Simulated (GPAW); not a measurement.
Entries from a set of simulations; values are calculated unless marked as measured.

### STM contrast on 2H-WSTe monolayer

The cell holds 3 atoms: 1 Te, 1 W and 1 S. Its edges and angles: a = 3.362 Å, b = 3.362 Å, c = 19.391 Å, α = 90.0°, β = 90.0°, γ = 120.0°. Vacuum lies along c.

```xyz
3
Lattice="3.3621 0.0000 0.0000 -1.6811 2.9117 0.0000 0.0000 0.0000 19.3914" Properties=species:S:1:pos:R:3
Te    0.0000    1.9411    8.0000
W     0.0000    0.0000    9.9081
S     0.0000    1.9411   11.3914
```

```yaml
method: GPAW, PAW setups; slab in vacuum (and 1 further level or step)
program: GPAW 26.7.0
settings_of_one_run: mode pw, cutoff 400 eV, PBE, k mesh (9, 9), fermi-dirac smearing, smearing width 0.05 eV, nbands 160, dipole on, probe 5.8 Å, height 3.5 Å, vac 8 Å, STM (-1, 1) V
cost: 3 runs, 4 min in all on 1 thread of Arm Neoverse V2, shared host (the runs of this entry)
notes: The levels nearest the Fermi level on the mesh lie 1.25 eV apart, so the slab is gapped there: the smearing puts the Fermi level inside the gap, and from either face the ionisation energy is the work function plus 0.61 eV. Both are Kohn-Sham levels on the mesh, and semilocal gaps are too small, so the affinity tends to come out too large and the ionisation energy too small. The images are of Tersoff-Hamann type: an s-wave tip, no tip-sample forces, heights closer than in a microscope. The relaxation of atoms and cell ran in a fully periodic cell without the dipole layer, so the atoms of this polar layer felt a small spurious field. The layer’s cell and atoms come from the relaxation; spin-orbit coupling and temperature are left out.
work_function_upper_and_lower_face_fermi_level_placed_in_the_gap_by_the_smearing: 5.107 and 3.704 eV
ionisation_energy_from_the_upper_face_highest_filled_level_on_the_mesh: 5.72 eV
electron_affinity_from_the_upper_face_lowest_empty_kohn_sham_level_on_the_mesh: 4.47 eV
dipole_along_the_normal: -0.0762 e Å
corrugation_at_minus_1_v: 0.142 Å
corrugation_at_1_v: 0.184 Å
```

The corrugation at constant current is largest at 1 V, where the tip height varies by 0.18 Å over the cell. Negative sample bias images filled states, positive bias empty ones. The two faces differ by 1.4 eV, the step that the slab's dipole makes (e p/(ε0 A) gives 1.4 eV), so the dipole layer is needed.

[Logs are printed without paths, hosts, clocks, repeated set-up lines and the standing remarks that a program may print on its own settings, such as how far it seeks lower states.]

[Hosts, paths, dates, database ids (printed as entryN), source tags and the programs' standing remarks are cut or masked in the printed files.]
